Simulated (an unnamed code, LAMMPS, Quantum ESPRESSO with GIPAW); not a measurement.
# Melt-quench, DFT and GIPAW on a model amorphous zirconia

Which local units give which NMR lines? A small periodic model is made and every site computed. The system is an amorphous zirconia of 36 atoms, Zr12O24.

## (1) Melt and quench

A disordered network takes many picoseconds of dynamics to form, which is cheap only with a classical potential.

12 ZrO2 are placed at random in a cube, melted at 3500 K and cooled at 100 K/ps under a pair potential with partial charges, then annealed from 600 K and put through a short minimisation. The parameters are a working set for making starting structures, not a validated force field for this composition.

File glass.data:

```
glass

36 atoms
2 atom types

0 7.6970 xlo xhi
0 7.6970 ylo yhi
0 7.6970 zlo zhi

Masses

1 91.224 # Zr
2 15.999 # O

Atoms # charge

1 1 2.4000 2.4494 2.7712 3.3229
2 1 2.4000 6.4752 4.3040 4.4598
3 1 2.4000 1.9189 1.2452 0.3810
4 1 2.4000 2.5466 6.6459 5.8127
5 1 2.4000 7.5960 3.3913 2.7383
6 1 2.4000 7.6538 2.2581 6.8836
7 1 2.4000 6.2951 6.0127 2.5821
8 1 2.4000 1.8319 1.4720 6.1242
9 1 2.4000 2.7155 6.3745 3.1484
10 1 2.4000 3.5517 5.3619 6.8680
11 1 2.4000 3.1205 0.4548 3.0113
12 1 2.4000 6.7065 5.0840 6.4361
13 2 -1.2000 5.0629 2.7201 6.4954
14 2 -1.2000 5.5069 1.6346 4.6456
15 2 -1.2000 1.6839 6.6223 0.3666
16 2 -1.2000 0.8858 3.9582 0.0650
17 2 -1.2000 5.6636 6.2504 0.7002
18 2 -1.2000 7.4447 0.3852 4.2658
19 2 -1.2000 4.0366 2.3537 2.0148
20 2 -1.2000 4.5359 0.6250 1.4070
21 2 -1.2000 5.8723 0.9354 0.2208
22 2 -1.2000 0.4574 0.8607 1.9385
23 2 -1.2000 5.9298 3.1324 2.0345
24 2 -1.2000 0.1794 0.1959 0.1210
[... 9 lines left out ...]
34 2 -1.2000 1.0481 6.0513 4.2696
35 2 -1.2000 1.8682 4.5733 6.3674
36 2 -1.2000 0.4195 5.5063 1.5310
```

File in.glass:

```
units metal
atom_style charge
boundary p p p
read_data glass.data
pair_style hybrid/overlay coul/dsf 0.25 8.0 pedone 5.5
pair_coeff * * coul/dsf
pair_coeff 1 1 pedone 0 1 1 20 # Zr-Zr
pair_coeff 1 2 pedone 0.206237 2.479675 2.436997 1 # Zr-O
pair_coeff 2 2 pedone 0.042395 1.379316 3.618701 22 # O-O
neigh_modify every 1 delay 0 check yes one 4000
minimize 1e-6 1e-6 300 3000
reset_timestep 0
timestep 0.001
velocity all create 3500 5288 mom yes rot yes
thermo_style custom step temp pe press vol density
thermo 5000
fix 1 all nvt temp 3500 3500 0.1
run 20000
unfix 1
timestep 0.002
thermo 1333
dump 1 all custom 3200 quench.dump id type xs ys zs
dump_modify 1 sort id
fix 2 all nvt temp 3500 300 0.1
run 16000
unfix 2
undump 1
thermo 2500
fix 3 all npt temp 600 300 0.1 iso 1.0 1.0 1.0
run 15000
unfix 3
fix 4 all box/relax iso 0.0
minimize 1e-10 1e-8 2000 20000
write_dump all custom final.dump id type xs ys zs modify sort id
```

Run with:

```console
lmp -in in.glass -log none -nocite
```

Numbers of over 12 decimals in the logs are rounded to 6 here.

The log of the run:

```text
LAMMPS
  orthogonal box = (0 0 0) to (7.697 7.697 7.697)
  36 atoms
   Step          Temp          E_pair         E_mol          TotEng         Press
         0   0             -220.55624      0             -220.55624      620822.01
        69   0             -544.63256      0             -544.63256      46575.16
69 steps with 36 atoms
Minimization stats:
  Stopping criterion = linesearch alpha is zero
  Energy initial, next-to-last, final =
     -220.556241732227  -544.632558856985  -544.632558856985
   Step          Temp          PotEng         Press          Volume        Density
         0   3500          -544.63256      83665.035      455.9996       5.3846081
      5000   3652.9157     -528.42956      149701.39      455.9996       5.3846081
     10000   2918.9551     -532.39096      150888.95      455.9996       5.3846081
     15000   3423.9422     -529.39173      83931.925      455.9996       5.3846081
     20000   3901.2811     -536.40336      56576.371      455.9996       5.3846081
20000 steps with 36 atoms
   Step          Temp          PotEng         Press          Volume        Density
     20000   3901.2811     -536.40336      56576.371      455.9996       5.3846081
     21328   4021.413      -531.77736      116834.67      455.9996       5.3846081
     22661   3299.9926     -532.48218      100513.29      455.9996       5.3846081
     23994   2652.7433     -537.08622      81063.679      455.9996       5.3846081
     25327   1806.5905     -538.75686      59310.62       455.9996       5.3846081
     26660   2346.435      -541.3335       71980.17       455.9996       5.3846081
     27993   1935.9649     -538.32456      83161.389      455.9996       5.3846081
     29326   1518.0385     -539.53792      15441.782      455.9996       5.3846081
     30659   1427.6733     -543.49421      73695.764      455.9996       5.3846081
     31992   782.92531     -545.22155      52419.585      455.9996       5.3846081
     33325   772.43786     -546.83693      12420.815      455.9996       5.3846081
     34658   611.16607     -547.03098      31179.472      455.9996       5.3846081
     35991   392.24488     -548.45842      11269.226      455.9996       5.3846081
     36000   346.60085     -548.23741      7572.2346      455.9996       5.3846081
16000 steps with 36 atoms
   Step          Temp          PotEng         Press          Volume        Density
     36000   346.60085     -548.23741      7572.2346      455.9996       5.3846081
     37500   614.577       -547.0542      -19069.639      463.97436      5.2920578
     40000   475.17813     -547.73906     -21958.633      463.66287      5.295613
     42500   461.40465     -548.10232      12102.9        460.76328      5.3289384
     45000   489.78863     -547.92117     -16709.167      467.41774      5.2530722
     47500   320.7367      -548.60329      4145.9105      460.861        5.3278084
     50000   330.93178     -549.0523       31631.186      455.27611      5.3931649
     51000   314.16657     -548.62504     -4517.3652      458.92025      5.3503394
15000 steps with 36 atoms
WARNING: Energy due to 1 extra global DOFs will be included in minimizer energies
   Step          Temp          PotEng         Press          Volume        Density
     51000   314.16657     -548.62504     -4517.3652      458.92025      5.3503394
     51082   314.16657     -549.69155      3509.0065      455.93444      5.3853776
82 steps with 36 atoms
Minimization stats:
  Stopping criterion = energy tolerance
  Energy initial, next-to-last, final =
     -548.625039534766  -549.691546636444   -549.69154668022
```

## (2) Relaxing the model

NMR parameters follow bond lengths and angles closely, so the start is relaxed by DFT first. Cell and atoms are free.

This step: DFT, PBE, plane waves, PAW, scalar-relativistic, relaxation; PAW set soft_1 (unnamed code).

File input.yaml:

```yaml
crystal:
  lattice:
    - [7.6966333732, 0.0, 0.0]
    - [0.0, 7.6966333732, 0.0]
    - [0.0, 0.0, 7.6966333732]
  atoms:
    - { symbol: Zr, position: [0.325363, 0.473439, 0.43938] }
    - { symbol: Zr, position: [0.711966, 0.322958, 0.547449] }
    - { symbol: Zr, position: [0.398572, 0.197376, 0.131918] }
    - { symbol: Zr, position: [0.379151, 0.008826, 0.685169] }
    - { symbol: Zr, position: [0.916012, 0.444623, 0.172437] }
    - { symbol: Zr, position: [0.79054, 0.039619, 0.88544] }
    - { symbol: Zr, position: [0.945156, 0.719394, 0.610913] }
    - { symbol: Zr, position: [0.100657, 0.339006, 0.805542] }
    - { symbol: Zr, position: [0.062723, 0.086373, 0.412315] }
    - { symbol: Zr, position: [0.603246, 0.60785, 0.854567] }
    - { symbol: Zr, position: [0.640821, 0.804479, 0.285831] }
    - { symbol: Zr, position: [0.220728, 0.784674, 0.056746] }
    - { symbol: O, position: [0.398192, 0.794204, 0.859581] }
    - { symbol: O, position: [0.471204, 0.414805, 0.980387] }
    - { symbol: O, position: [0.83521, 0.488316, 0.747817] }
    - { symbol: O, position: [0.270653, 0.139958, 0.900198] }
    - { symbol: O, position: [0.154284, 0.893624, 0.584923] }
    - { symbol: O, position: [0.522442, 0.955741, 0.466484] }
    - { symbol: O, position: [0.519148, 0.31486, 0.341722] }
    - { symbol: O, position: [0.858161, 0.239357, 0.336063] }
    - { symbol: O, position: [0.928665, 0.165308, 0.656682] }
    - { symbol: O, position: [0.600601, 0.992281, 0.086205] }
    - { symbol: O, position: [0.001166, 0.887038, 0.947271] }
    - { symbol: O, position: [0.146072, 0.542754, 0.622728] }
    - { symbol: O, position: [0.104007, 0.547916, 0.998428] }
    - { symbol: O, position: [0.735024, 0.816554, 0.745179] }
    - { symbol: O, position: [0.232479, 0.995977, 0.22113] }
    - { symbol: O, position: [0.738867, 0.637479, 0.093307] }
    - { symbol: O, position: [0.24784, 0.232779, 0.569341] }
    - { symbol: O, position: [0.597748, 0.161125, 0.737406] }
    - { symbol: O, position: [0.386975, 0.677629, 0.266603] }
    - { symbol: O, position: [0.836696, 0.558751, 0.415229] }
    - { symbol: O, position: [0.173251, 0.336168, 0.256359] }
    - { symbol: O, position: [0.525716, 0.523109, 0.609476] }
    - { symbol: O, position: [0.884011, 0.882444, 0.379777] }
    - { symbol: O, position: [0.915909, 0.249259, 0.989981] }
  symmetry: { detect: false }
kpoints:
  mp_grid: { grid: [2, 2, 2] }
scf:
  occupations: { method: fermi_dirac, width: 0.05 }
hamiltonian:
  xc: pbe
  pseudopotentials: { kind: paw, paw: { folder: soft_1 } }
output:
  forces: true
  stress: true
relax:
  f_tol: 0.04
  max_steps: 100
  escape_saddle: false
  cell: { stress_tol: 0.4, fix: [] }
```

Run with:

```console
dft run input.yaml --threads 4 --pin off --max-ram 16384MiB --backend cpu --events-out ev --progress --plain --runs-dir out
```

The log of the run:

```text
Engine: dft, aarch64-unknown-linux-gnu
Pseudopotentials: kind: paw
Pseudopotential: Zr, paw, valence charge 12, recommended cutoff 420 eV (normal), soft_1/Zr.paw
Pseudopotential: O, paw, valence charge 6, recommended cutoff 420 eV (normal), soft_1/O.paw
Functional definition: PBE
  parameter kappa = 0.804
  parameter beta = 0.066725
  exchange = pbe_x(kappa = kappa, mu = beta*pi^2/3)
  correlation = pbe_c(beta = beta)
Crystal: 36 atoms, lattice volume = 455.934 Å³
Basis set: ecut = 420 eV, 8925 PW (Γ), exchange–correlation on 108×108×108 points (8 copies of the dense FFT grid, shifted against one another)
Bands: 180, of which v1, the nominal top of the filled ones, is band 144 counted from 1 (143 counted from 0)
Symmetry: 1 space group operations
k-points: 8
Non-local potential: Zr, projectors of the file, l = 0: 3, l = 1: 2, l = 2: 2, l = 3: 1
Non-local potential: O, projectors of the file, l = 0: 2, l = 1: 2, l = 2: 1
PAW form: soft (Blöchl's): semilocal exchange-correlation on the pseudo side does not see the compensation charge
PAW one-centre angular grid: Zr, 590 points (default); XC on 64 Gauss nodes
PAW one-centre angular grid: O, 110 points (default); XC on 64 Gauss nodes
Initial density: superposition of atomic densities (chi_scale 0.1, normalization cell, long waves kept (reshape's long-wave potential 0.06 eV rms))
Initial wavefunctions: pseudopotential atomic-orbital guess
Functional: x = pbe(κ = 0.804, μ = 0.219515), c = pbe(β = 0.066725)
SCF iter   1: F=—  HF=-63884.320167 eV  |F-HF|=—  |Δ(HF+E_count)|=         —  Δρ=5.54e-2  dr2=1.48e1  ethr=3.10e-3  ⟨swp⟩=5.2  Hψ=5416  notcnv=0  defer=30
preconditioner: auto → Resta (q_TF=auto, 2.527 Å⁻¹)  ε∞=4.0  [insulator: Δε(μ)=2.893 eV  Ē_g=16.385 eV  σ=0.050 eV  W_gap=1.00  n_scr=122 (ndim 8)  ℏωp=28.3 eV  f_vac=0.000  D(μ)=0.00/eV (n_scr^D=0)  ε∞_Penn≈4.0]
SCF iter   2: F=—  HF=-63882.636604 eV  |F-HF|=—  |Δ(HF+E_count)|=    1.68e0  Δρ=3.06e-2  dr2=4.41e0  ethr=3.10e-3  ⟨swp⟩=3.0  Hψ=2458  notcnv=0  defer=247
SCF iter   3: F=—  HF=-63882.299109 eV  |F-HF|=—  |Δ(HF+E_count)|=   3.37e-1  Δρ=6.06e-3  dr2=2.30e-1  ethr=1.53e-3  ⟨swp⟩=3.4  Hψ=2144  notcnv=0  defer=247
SCF iter   4: F=—  HF=-63882.340472 eV  |F-HF|=—  |Δ(HF+E_count)|=   4.14e-2  Δρ=1.90e-3  dr2=1.40e-2  ethr=8.00e-5  ⟨swp⟩=2.2  Hψ=2004  notcnv=0  defer=247
SCF iter   5: F=—  HF=-63882.354911 eV  |F-HF|=—  |Δ(HF+E_count)|=   1.44e-2  Δρ=4.89e-4  dr2=1.10e-3  ethr=4.85e-6  ⟨swp⟩=2.0  Hψ=1873  notcnv=0  defer=247
SCF iter   6: F=—  HF=-63882.356237 eV  |F-HF|=—  |Δ(HF+E_count)|=   1.33e-3  Δρ=2.49e-4  dr2=2.24e-4  ethr=3.83e-7  ⟨swp⟩=2.0  Hψ=2217  notcnv=0  defer=247
SCF iter   7: F=—  HF=-63882.356320 eV  |F-HF|=—  |Δ(HF+E_count)|=   8.32e-5  Δρ=4.66e-5  dr2=1.04e-5  ethr=7.79e-8  ⟨swp⟩=2.0  Hψ=1961  notcnv=0  defer=247
SCF iter   8: F=—  HF=-63882.357500 eV  |F-HF|=—  |Δ(HF+E_count)|=   1.18e-3  Δρ=2.09e-5  dr2=1.78e-6  ethr=3.60e-9  ⟨swp⟩=2.0  Hψ=2429  notcnv=0  defer=247
SCF iter   9: F=—  HF=-63882.357501 eV  |F-HF|=—  |Δ(HF+E_count)|=   6.71e-7  Δρ=5.87e-6  dr2=1.68e-7  ethr=6.17e-10  ⟨swp⟩=2.0  Hψ=1930  notcnv=0  defer=247
SCF iter  10: F=-63882.357501 eV  HF=-63882.357501 eV  |F-HF|=3.05e-9  |Δ(HF+E_count)|=   1.06e-7  Δρ=1.68e-6  dr2=1.39e-8  ethr=3.47e-11  ⟨swp⟩=4.0  Hψ=4338  notcnv=0
SCF 1 converged in 10 iterations: F = -63882.357501 eV  dr2 = 1.39e-8
[...]
relax step   1: F+E_penalty+E_count = -63882.35750082 eV  Δ(F+E_penalty+E_count) = +0.000e0 eV  max|allowed force component| = 1.757e0 eV/Å  Δτ_max = 0.0000 Å  P = +0.012 GPa  Ω = 455.934 Å³  (10 SCF iters, dr2 threshold 1.00e-7 eV, accepted)
[...]
SCF converged after 5 iterations
Free energy (F): -63883.516158 eV
Harris-Foulkes:  -63883.516158 eV  (|F-HF|=5.81e-9)
Internal energy: -63883.516158 eV  (E = F + TS)
E sigma→0 (E₀):  -63883.516158 eV
Fermi energy:    10.742663 eV
--- Per-component energies (eV) ---
  E_band       = -1499.453320
  E_kinetic    = 7842.999365
  E_local      = -16545.961236  (includes V_loc(G=0)·N_el)
  E_nonlocal   = 2118.692470
  E_hartree    = 5824.849299
  E_xc         = -3590.254774
  E_vxc        = -4405.298212  (∫ρ·V_xc dr)
  E_paw        = -39461.783690  (= ΣΔE_a)
  E_vpaw       = -2159.606211  (= ΣTr[D̂ρ^β])
  E_aug_tail   = 0.018261  (compensation charges beyond the density's cutoff)
  E_ewald      = -20072.075852
  E_smearing   = -0.000000  (= −TS)
  E_closure    = -0.000000  (closes the sum)
  Σ components = -63883.516158   (vs F -63883.516158, Δ=0.00e0)
--- Forces (eV/Å), atoms counted from 1 ---
  atom   1  Zr    -0.00442054    -0.00381416     0.00626558
  atom   2  Zr    -0.01039326     0.01398038    -0.01884278
  atom   3  Zr     0.01332603     0.01421899     0.01353868
  atom   4  Zr    -0.01119986     0.00383607    -0.02130443
  atom   5  Zr    -0.01947647     0.01544025     0.02238796
  atom   6  Zr     0.02734356    -0.01022705     0.02911832
  atom   7  Zr    -0.00678040    -0.00740319    -0.02736890
  atom   8  Zr    -0.00887459     0.02242351     0.00084392
  atom   9  Zr     0.00036841     0.00834595     0.00438728
  atom  10  Zr    -0.00527982     0.00046510    -0.00682776
  atom  11  Zr     0.03194792    -0.02830585     0.01880252
  atom  12  Zr     0.02658313    -0.01456111     0.01463419
  atom  13  O      0.00245851     0.00309373     0.00498683
  atom  14  O     -0.00353583    -0.00372752     0.00053816
[...]
atom  32  O      0.00305397    -0.00061890    -0.02151907
  atom  33  O      0.02345548    -0.00887506     0.00310714
  atom  34  O      0.00717527     0.00679890     0.00584167
  atom  35  O     -0.02050868    -0.01345976    -0.01104614
  atom  36  O     -0.00183065    -0.02093542    -0.01012836
  max |Σ_I F_I| component: 1.93e-5 eV/Å
--- Stress (GPa, compression-positive) ---
       -0.040777       0.089163       0.058582
        0.089163       0.042108       0.084388
        0.058582       0.084388       0.158213
  P = ⅓ Tr σ = 0.0532 GPa (0.532 kbar)
--- Relaxed structure (6 steps of the walk, 6 accepted, 1 SCFs on fresh bases) ---
  F+E_penalty+E_count = -63883.51615763 eV   max|allowed force component| = 3.388e-2 eV/Å   (the final SCF, on the basis selected at the relaxed cell)
  cell:  # Å, volume = 463.5961 Å³
    - [7.704364, 0.133626, 0.108814]
    - [0.133626, 7.711553, 0.074244]
    - [0.108814, 0.074244, 7.807553]
  atoms:
    - { symbol: Zr, position: [0.336030, 0.478384, 0.432015] }
    - { symbol: Zr, position: [0.711068, 0.323015, 0.551106] }
    - { symbol: Zr, position: [0.402947, 0.208355, 0.122665] }
    - { symbol: Zr, position: [0.383108, 0.0013967, 0.677339] }
    - { symbol: Zr, position: [0.919974, 0.447761, 0.169608] }
    - { symbol: Zr, position: [0.799201, 0.041548, 0.892077] }
    - { symbol: Zr, position: [0.937753, 0.722192, 0.589087] }
    - { symbol: Zr, position: [0.091213, 0.337839, 0.792494] }
    - { symbol: Zr, position: [0.076347, 0.091197, 0.409500] }
    - { symbol: Zr, position: [0.603743, 0.596743, 0.855913] }
    - { symbol: Zr, position: [0.656074, 0.810801, 0.283282] }
    - { symbol: Zr, position: [0.216102, 0.785317, 0.056897] }
    - { symbol: O, position: [0.397941, 0.795208, 0.867241] }
    - { symbol: O, position: [0.491502, 0.405219, 0.984102] }
    - { symbol: O, position: [0.827141, 0.490007, 0.731337] }
    - { symbol: O, position: [0.262709, 0.158698, 0.901100] }
    - { symbol: O, position: [0.146535, 0.891780, 0.589715] }
    - { symbol: O, position: [0.515600, 0.897524, 0.477937] }
    - { symbol: O, position: [0.521912, 0.301490, 0.348711] }
    - { symbol: O, position: [0.867584, 0.248018, 0.345483] }
    - { symbol: O, position: [0.927576, 0.169525, 0.670797] }
    - { symbol: O, position: [0.613266, 1.013100, 0.099159] }
    - { symbol: O, position: [-0.00480071, 0.901333, 0.985632] }
    - { symbol: O, position: [0.137526, 0.536132, 0.610201] }
    - { symbol: O, position: [0.104003, 0.547701, 0.998580] }
    - { symbol: O, position: [0.753672, 0.820658, 0.751943] }
[...]
- { symbol: O, position: [0.810098, 0.580223, 0.400448] }
    - { symbol: O, position: [0.180960, 0.337484, 0.262373] }
    - { symbol: O, position: [0.511995, 0.508447, 0.620014] }
    - { symbol: O, position: [0.886721, 0.894863, 0.379909] }
    - { symbol: O, position: [0.900601, 0.269117, 0.990477] }
```

Wall time 91 s (4 threads of Arm Neoverse V1, shared host); peak memory 2 GiB.

Step by step:

| step | energy less that of the first step (eV) | largest force component (eV/Å) | pressure (GPa) | volume (Å³) |
| --- | --- | --- | --- | --- |
| 1 | 0.0000 | 1.7570 | 0.01 | 455.93 |
| 2 | -0.6727 | 0.7170 | -0.12 | 456.94 |
| 3 | -1.0558 | 0.2005 | -0.17 | 461.12 |
| 4 | -1.1192 | 0.1304 | 0.02 | 462.81 |
| 5 | -1.1295 | 0.0613 | -0.04 | 463.28 |
| 6 | -1.1288 | 0.0340 | -0.06 | 463.60 |
| 7* | -1.1587 | 0.0339 | 0.05 | 463.60 |

Relaxation steps marked * repeat the geometry before them on a plane-wave basis chosen anew for their cell, so energy and pressure can jump there.

| cell as run | before | after | change |
| --- | --- | --- | --- |
| a (Å) | 7.697 | 7.706 | +0.1 % |
| b (Å) | 7.697 | 7.713 | +0.2 % |
| c (Å) | 7.697 | 7.809 | +1.5 % |
| α (°) | 90.00 | 88.89 | -1.2 % |
| β (°) | 90.00 | 88.38 | -1.8 % |
| γ (°) | 90.00 | 88.01 | -2.2 % |
| volume (Å³/atom) | 12.66 | 12.88 | +1.7 % |

The atoms that moved most (Å, as changes of fractional coordinates times the final cell):

| atom | dx | dy | dz | length |
| --- | --- | --- | --- | --- |
| O18 | -0.059 | -0.449 | 0.084 | 0.461 |
| O23 | -0.040 | 0.112 | 0.300 | 0.323 |
| O32 | -0.204 | 0.161 | -0.117 | 0.285 |
| O22 | 0.102 | 0.163 | 0.104 | 0.219 |
| O36 | -0.115 | 0.151 | 0.004 | 0.190 |
| Zr7 | -0.059 | 0.019 | -0.171 | 0.182 |
| O31 | -0.113 | -0.082 | -0.107 | 0.176 |
| O34 | -0.107 | -0.114 | 0.080 | 0.175 |

Final coordinates:

```xyz
36
Lattice="7.7044 0.1336 0.1088 0.1336 7.7116 0.0742 0.1088 0.0742 7.8076" Properties=species:S:1:pos:R:3 pbc="T T T"
Zr    2.6998    3.7661    3.4451
Zr    5.5815    2.6269    4.4041
Zr    3.1456    1.6697    1.0170
Zr    3.0255    0.1123    5.3302
Zr    7.1661    3.5885    1.4576
Zr    6.2600    0.4934    7.0550
Zr    7.3854    5.7383    4.7550
Zr    0.8341    2.6763    6.2224
Zr    0.6450    0.7439    3.2123
Zr    4.8243    4.7460    6.7926
Zr    5.1938    6.3612    2.3433
Zr    1.7761    6.0891    0.5260
O     3.2665    6.2499    6.8734
O     3.9479    3.2636    7.7670
O     6.5177    3.9435    5.8363
O     2.1433    1.3258    7.0758
O     1.3123    6.9404    4.6864
O     4.1443    7.0257    3.8543
O     4.0992    2.4206    2.8018
O     6.7549    2.0542    2.8102
O     7.2420    1.4811    5.3508
O     4.8710    7.9019    0.9161
O     0.1907    7.0232    7.7618
O     1.1976    4.1981    4.8189
O     0.9831    4.3117    7.8484
O     5.9980    6.4851    6.0138
O     2.0096    7.7405    1.8254
O     5.7473    4.9873    0.7781
O     2.0191    1.7516    4.5175
O     4.6907    1.2875    5.7148
O     2.9879    5.2149    2.0668
O     6.3624    4.6124    3.2577
O     1.4678    2.6462    2.0932
O     4.0800    4.0354    4.9342
O     6.9925    7.0475    3.1291
O     7.0823    2.2692    7.8512
```

(Continued in part 2 of 3.)

[Banner, clock, file and message-heading lines were taken out of the pw.x and gipaw.x logs.]

[Logs are printed without paths, hosts, clocks, repeated set-up lines and the standing remarks that a program may print on its own settings, such as how far it seeks lower states.]

[Hosts, paths, dates, database ids (printed as entryN), source tags and the programs' standing remarks are cut or masked in the printed files.]

[Where a shifted k mesh is named, it is that of the shielding runs; field gradients and relaxations by the unnamed code can have run on the unshifted mesh.]

[This study's Quantum ESPRESSO runs used a patched development version (8.0dev).]
